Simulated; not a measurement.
# One crystal, many levels of theory: WS2/WS2 (bilayer of trigonal-prismatic sheets, stacked parallel)

Wanted: a ladder of band gaps for WS2/WS2 (bilayer of trigonal-prismatic sheets, stacked parallel), from density functionals to G0W0.

Main program and level: unnamed code; density functionals, hybrids and G0W0, plane waves, PAW.

## Step 1: The starting structure

The cell holds 6 atoms: 2 W and 4 S. Its edges and angles: a = 3.157 Å, b = 3.157 Å, c = 42.900 Å, α = 90.0°, β = 90.0°, γ = 120.0°. Regions: layer 1 (WS2), 3 atoms (1 W and 2 S); layer 2 (WS2), 3 atoms (1 W and 2 S). Vacuum lies along c.

The structure was relaxed with PBE-D3(BJ). The runs that relaxed it are not among those shown. Spin-orbit coupling is left out unless a step names it. The Coulomb interaction is cut off across the vacuum.

The logs state that the PAW files were generated under PBE.

## Step 2: PBE on the 9×9×1 mesh

Levels along a band path and on the mesh show where this functional puts the band edges.

This step: DFT, PBE, plane waves, PAW; PAW set soft_1.

input.yaml reads:

```yaml
crystal:
  lattice:
    - [3.1569631836, 0.0, 0.0]
    - [-1.5784815918, 2.7340103158, 0.0]
    - [0.0, 0.0, 42.9]
  atoms:
    - { symbol: W, position: [0.3333333333, 0.6666666667, 0.4221039433] }
    - { symbol: S, position: [0.6666666667, 0.3333333333, 0.4588163664] }
    - { symbol: S, position: [0.6666666667, 0.3333333333, 0.385347574] }
    - { symbol: W, position: [0.3333333333, 0.6666666667, 0.5778960567] }
    - { symbol: S, position: [0.6666666667, 0.3333333333, 0.614652426] }
    - { symbol: S, position: [0.6666666667, 0.3333333333, 0.5411836336] }
  periodic: [true, true, false]
kpoints:
  mp_grid: { grid: [9, 9, 1] }
  band_path:
    path:
      - [0, 0, 0]
      - [0.5, 0, 0]
      - [0.3333333333333, 0.3333333333333, 0]
      - [0, 0, 0]
    npoints: 10
hamiltonian:
  xc: pbe
  pseudopotentials: { kind: paw, paw: { folder: soft_1 } }
scf:
  occupations: { method: fermi_dirac, width: 0.02 }
  n_extra_bands: 6
output:
  eigenvalues: true
  write_density: true
  write_potential: true
  elf: true
  volumetric_format: npy
```

Started as:

```
$ dft run input.yaml --threads 3 --pin off --max-ram 92160MiB --backend cuda --events-out ev --progress --plain --runs-dir out --devices 1 --max-vram 13GiB
```

Numbers of over 12 decimals in the logs are rounded to 6 here.

The log of the run:

```text
scf.n_extra_bands = 6 over 26 filled bands (N_el = 52.0): the run solves 32 bands
GPUs: using 1 of 1 available (devices: 1).
Engine: dft, x86_64-unknown-linux-gnu
Pseudopotentials: kind: paw
Pseudopotential: W, paw, valence charge 14, recommended cutoff 420 eV (normal), soft_1/W.paw
Pseudopotential: S, paw, valence charge 6, recommended cutoff 420 eV (normal), soft_1/S.paw
Functional definition: PBE
  parameter kappa = 0.804
  parameter beta = 0.066725
  exchange = pbe_x(kappa = kappa, mu = beta*pi^2/3)
  correlation = pbe_c(beta = beta)
device memory: the entry about to start is reckoned to put 3.1 GiB on a device that reports 56.5 GiB free (of which the cap on the GPU budget leaves the run 13.0 GiB)
GPU FFT provider: cuFFT
GPU libraries: cuBLAS 13.8.2, cuFFT 12.4.0, cuSOLVER 12.3.4
Crystal: 6 atoms, lattice volume = 370.277 Å³
Basis set: ecut = 420 eV, 7163 PW (Γ)
Bands: 32, of which v1, the nominal top of the filled ones, is band 26 counted from 1 (25 counted from 0)
Symmetry: 12 space group operations
Space group: P-6m2 (ITA 187), of the structure as read, at distance tolerance 7.2e-5 Å
k-points: 12 of 81 (time reversal used)
Non-local potential: W, projectors of the file, l = 0: 3, l = 1: 2, l = 2: 2, l = 3: 1
Non-local potential: S, projectors of the file, l = 0: 2, l = 1: 2, l = 2: 1
PAW form: soft (Blöchl's): semilocal exchange-correlation on the pseudo side does not see the compensation charge
PAW one-centre angular grid: W, 590 points (default); XC on 64 Gauss nodes
PAW one-centre angular grid: S, 110 points (default); XC on 64 Gauss nodes
Initial density: superposition of atomic densities (neutral atoms: chi_scale 0, normalization atom)
Initial wavefunctions: pseudopotential atomic-orbital guess
GPU buffer pool allocated for 165888 grid points (all kernels)
GPU transforms: local potential and band sums: pruned to the plane-wave sphere, on 24×24×288
Functional: x = pbe(κ = 0.804, μ = 0.219515), c = pbe(β = 0.066725)
SCF iter   1: F=—  HF=-24385.837468 eV  |F-HF|=—  |Δ(HF+E_count)|=         —  Δρ=2.53e-2  dr2=2.71e0  ethr=3.10e-3  ⟨swp⟩=16.2  Hψ=3313  notcnv=0
preconditioner: auto → Resta (q_TF=auto, 1.967 Å⁻¹)  ε∞=2.8  [insulator: Δε(μ)=1.656 eV  Ē_g=8.729 eV  σ=0.020 eV  W_gap=1.00  n_scr=26 (ndim 8)  ℏωp=11.6 eV  f_vac=0.681  D(μ)=0.00/eV (n_scr^D=0)  ε∞_Penn≈2.8  vacuum switching on, ρ_ref=5.5e-3 e/Å³]
SCF iter   2: F=—  HF=-24385.114484 eV  |F-HF|=—  |Δ(HF+E_count)|=   7.23e-1  Δρ=1.06e-2  dr2=6.27e-1  ethr=3.10e-3  ⟨swp⟩=3.9  Hψ=1047  notcnv=0
SCF iter   3: F=—  HF=-24385.038970 eV  |F-HF|=—  |Δ(HF+E_count)|=   7.55e-2  Δρ=6.47e-3  dr2=2.38e-1  ethr=1.21e-3  ⟨swp⟩=4.2  Hψ=897  notcnv=0
SCF iter   4: F=—  HF=-24385.006687 eV  |F-HF|=—  |Δ(HF+E_count)|=   3.23e-2  Δρ=2.03e-3  dr2=1.10e-2  ethr=4.57e-4  ⟨swp⟩=3.8  Hψ=898  notcnv=0
SCF iter   5: F=—  HF=-24385.006152 eV  |F-HF|=—  |Δ(HF+E_count)|=   5.35e-4  Δρ=2.67e-4  dr2=7.38e-4  ethr=2.12e-5  ⟨swp⟩=3.7  Hψ=1032  notcnv=0
SCF iter   6: F=—  HF=-24385.006364 eV  |F-HF|=—  |Δ(HF+E_count)|=   2.13e-4  Δρ=1.84e-4  dr2=1.19e-3  ethr=1.42e-6  ⟨swp⟩=3.8  Hψ=929  notcnv=0
SCF iter   7: F=—  HF=-24385.006353 eV  |F-HF|=—  |Δ(HF+E_count)|=   1.10e-5  Δρ=6.35e-5  dr2=8.13e-5  ethr=1.42e-6  ⟨swp⟩=2.7  Hψ=533  notcnv=0
SCF iter   8: F=—  HF=-24385.006515 eV  |F-HF|=—  |Δ(HF+E_count)|=   1.61e-4  Δρ=2.16e-5  dr2=7.31e-6  ethr=1.56e-7  ⟨swp⟩=3.0  Hψ=703  notcnv=0
SCF iter   9: F=—  HF=-24385.006515 eV  |F-HF|=—  |Δ(HF+E_count)|=   5.39e-8  Δρ=3.32e-6  dr2=2.08e-7  ethr=1.41e-8  ⟨swp⟩=3.3  Hψ=797  notcnv=0
SCF iter  10: F=-24385.006515 eV  HF=-24385.006515 eV  |F-HF|=3.15e-8  |Δ(HF+E_count)|=   3.38e-8  Δρ=1.86e-6  dr2=3.85e-8  ethr=1.92e-10  ⟨swp⟩=8.3  Hψ=1602  notcnv=0
SCF 1 converged in 10 iterations: F = -24385.006515 eV  dr2 = 3.85e-8
[...]
device memory: the entry about to start is reckoned to put 3.9 GiB on a device that reports 54.3 GiB free (of which the cap on the GPU budget leaves the run 13.0 GiB)
NSCF: frozen V_eff on 31 k-points
WARN: The output density's exchange-correlation potential varies sharply where the density is thin. Do not read a vacuum level from v_tot or v_xc, or from such a field of the output density. On a cell that repeats whose density bears no net charge and no dipole along the vacuum's axis use v_es (v_loc + v_h of the components); under efield.dipole_correction with no amplitude use v_es + v_field, which holds any externa [...]
SCF converged after 10 iterations
Free energy (F): -24385.006515 eV
Harris-Foulkes:  -24385.006515 eV  (|F-HF|=3.15e-8)
Internal energy: -24385.006515 eV  (E = F + TS)
E sigma→0 (E₀):  -24385.006515 eV
Fermi energy:    -4.659810 eV
--- Per-component energies (eV) ---
  E_band       = -1244.477881
  E_kinetic    = 1269.022534
  E_local      = -191953.612178  (includes V_loc(G=0)·N_el)
  E_nonlocal   = 87.671323
  E_hartree    = 95255.040893
  E_xc         = -892.058788
  E_vxc        = -795.049602  (∫ρ·V_xc dr)
  E_paw        = -19589.418502  (= ΣΔE_a)
  E_vpaw       = -362.542512  (= ΣTr[D̂ρ^β])
  E_aug_tail   = 0.000309  (compensation charges beyond the density's cutoff)
  E_ewald      = 91438.347894
  E_smearing   = -0.000000  (= −TS)
  E_closure    = 0.000000  (closes the sum)
  Σ components = -24385.006515   (vs F -24385.006515, Δ=0.00e0)
--- Band table (eV; the first three rows and the last of 12) ---
  k-point 0: bands = [... 22 lower, -7.2480, -7.2480, -6.0068, -5.5057, -2.7620, -2.7620, -2.7286, -2.7286, ... 2 higher]
  k-point 1: bands = [... 22 lower, -7.2125, -6.9043, -6.0659, -5.6764, -3.1579, -2.9810, -2.9019, -2.8111, ... 2 higher]
  k-point 2: bands = [... 22 lower, -7.4975, -7.0852, -6.4902, -6.3140, -3.6047, -3.2332, -3.0875, -3.0420, ... 2 higher]
  k-point 11: bands = [... 22 lower, -8.3089, -7.9233, -5.7115, -5.6653, -3.7570, -3.7564, -2.5707, -2.2478, ... 2 higher]
```

Wall time 18 s (1 × NVIDIA H100 80GB HBM3 (shared by 6 runs) with 3 threads of AMD EPYC 7R13 (Zen 3), shared host); peak memory 0.99 GiB.

Numbers from this step:

- filled bands: 26
- gap: 1.661 eV
- valence top at: Γ
- conduction bottom at: k = (0.167, 0.167, 0.000)
- least direct gap: 1.908 eV
- cell height: 42.9 Å
- thickness between outer atoms: 9.837 Å
- ionisation potential (top face): 5.506 eV
- electron affinity (top face): 3.844 eV

Over mesh and path the gap is 1.661 eV, from k = Γ to k = (0.167, 0.167, 0.000). The least direct gap found is 1.908 eV, at k = (0.333, 0.333, 0.000). On the 9×9×1 mesh alone the same run gives 1.747 eV, so that mesh misses an edge of PBE: 1.747 − 1.661 = +0.086 eV. The program's warnings for this run: xc potential rough in thin density.

## Step 3: PBE+SOC on the 9×9×1 mesh

This run has two-component orbitals with spin-orbit coupling.

This step: DFT, PBE with spin-orbit coupling, plane waves, PAW; PAW set soft_1.

Edit input.yaml of step 2 so:

```diff
@@ -17,18 +17,17 @@
     path:
-      - [0, 0, 0]
-      - [0.5, 0, 0]
-      - [0.3333333333333, 0.3333333333333, 0]
-      - [0, 0, 0]
-    npoints: 10
+      - [0.0, 0.0, 0.0]
+      - [0.5, 0.0, 0.0]
+      - [0.3333333333, 0.3333333333, 0.0]
+      - [0.1666666667, 0.1666666667, 0.0]
+    npoints: 1
 hamiltonian:
   xc: pbe
-  pseudopotentials: { kind: paw, paw: { folder: soft_1 } }
+  pseudopotentials: { kind: paw_fr, paw: { folder: soft_1 } }
 scf:
-  occupations: { method: fermi_dirac, width: 0.02 }
-  n_extra_bands: 6
+  occupations: { method: fixed }
+  n_extra_bands: 12
+magnetization:
+  noncollinear: true
+  spin_orbit: true
 output:
   eigenvalues: true
-  write_density: true
-  write_potential: true
-  elf: true
-  volumetric_format: npy
```

The log of the run:

```text
[...]
GPUs: using 1 of 1 available (devices: 1).
[...]
non-collinear run that drives no moment, with spin-orbit: no starting moment large enough to seed its density (crystal.atoms[].spin), no starting occupations that ask for one, no magnetisation constraint and no magnetic field, so the semilocal B_xc is pinned to zero
[...]
GPU FFT provider: cuFFT
GPU libraries: cuBLAS 13.8.2, cuFFT 12.4.0, cuSOLVER 12.3.4
Crystal: 6 atoms, lattice volume = 370.277 Å³
Basis set: ecut = 420 eV, 7163 PW (Γ)
Bands: 64, of which v1, the nominal top of the filled ones, is band 52 counted from 1 (51 counted from 0)
Symmetry: 12 space group operations + 12 with time reversal
[...]
k-points: 12 of 81 (time reversal used)
Projection manifold: j_resolved (fully-relativistic pseudo-atomic orbitals)
[...]
GPU buffer pool allocated for 165888 grid points (all kernels)
[...]
site 1: m = (+0.0000, +0.0000, +0.0000) μB, |m| = 0.0000 μB  (R = 0.99 Å)
  site 2: m = (+0.0000, +0.0000, +0.0000) μB, |m| = 0.0000 μB  (R = 0.99 Å)
  site 3: m = (+0.0000, +0.0000, +0.0000) μB, |m| = 0.0000 μB  (R = 0.99 Å)
  site 4: m = (+0.0000, +0.0000, +0.0000) μB, |m| = 0.0000 μB  (R = 0.99 Å)
  site 5: m = (+0.0000, +0.0000, +0.0000) μB, |m| = 0.0000 μB  (R = 0.99 Å)
Free energy (F): -24434.256940 eV
[...]
Internal energy: -24434.256940 eV  (E = F + TS)
E sigma→0 (E₀):  -24434.256940 eV
Fermi energy:    -5.444284 eV
[...]
--- Band table (eV; the first three rows and the last of 12) ---
  k-point 0: bands = [... 48 lower, -5.9702, -5.9702, -5.4793, -5.4793, -2.8350, -2.8350, -2.8150, -2.8150, ... 8 higher]
  k-point 1: bands = [... 48 lower, -6.0376, -6.0376, -5.6559, -5.6559, -3.2095, -3.2095, -3.0714, -3.0714, ... 8 higher]
  k-point 2: bands = [... 48 lower, -6.4667, -6.4667, -6.2940, -6.2940, -3.6402, -3.6402, -3.3226, -3.3226, ... 8 higher]
  k-point 11: bands = [... 48 lower, -5.9074, -5.8688, -5.4963, -5.4443, -3.8033, -3.7920, -3.7627, -3.7588, ... 8 higher]
[key lines of the parts left out:]
SCF converged after 11 iterations
Magnetization: |M| = 0.0000 μB,  M = (+0.0000, +0.0000, +0.0000) μB
```

Run time: 15 s. Hardware: 1 × NVIDIA H100 80GB HBM3 (shared by 6 runs) with 3 threads; peak memory 1 GiB.

This step gave:

```
gap                             : 1.479 eV
valence top at                  : K
conduction bottom at            : k = (0.167, 0.167, 0.000)
least direct gap                : 1.641 eV
cell height                     : 42.9 Å
thickness between outer atoms   : 9.837 Å
ionisation potential (top face) : 5.444 eV
electron affinity (top face)    : 3.965 eV
```

Over mesh and listed points the gap is 1.479 eV, from k = (0.333, 0.333, 0.000) to k = (0.167, 0.167, 0.000). The least direct gap found is 1.641 eV, at k = (0.333, 0.333, 0.000). On the 9×9×1 mesh alone the same run gives 1.568 eV, so that mesh misses an edge of PBE+SOC: 1.568 − 1.479 = +0.089 eV. PBE+SOC against PBE: 1.479 − 1.661 = −0.182 eV. Mesh, set of files and cutoff are the same, but the valence top lies at another k point, so this need not be the shift of one pair of states. The spin-orbit run sees mesh and listed points alone, so its gap is an upper bound: the coupling can move an edge off these points, the more so as this crystal has no centre of inversion, and the change over the zone, its sign included where it is small, is not known.

(Part 1 of 2 ends here.)

[Paths, hosts, dates, memory and timing lines, banners, echoed tables and standing remarks are left out of the program output.]

[Logs are printed without paths, hosts, clocks, repeated set-up lines and the standing remarks that a program may print on its own settings, such as how far it seeks lower states.]

[Runs of the session that timed out or met a known fault of the program may be left out.]

[Cells called generated may have been cut or substituted from an entry of the Crystallography Open Database or the Materials Project.]

[Hosts, paths, dates, database ids (printed as entryN), source tags and the programs' standing remarks are cut or masked in the printed files.]
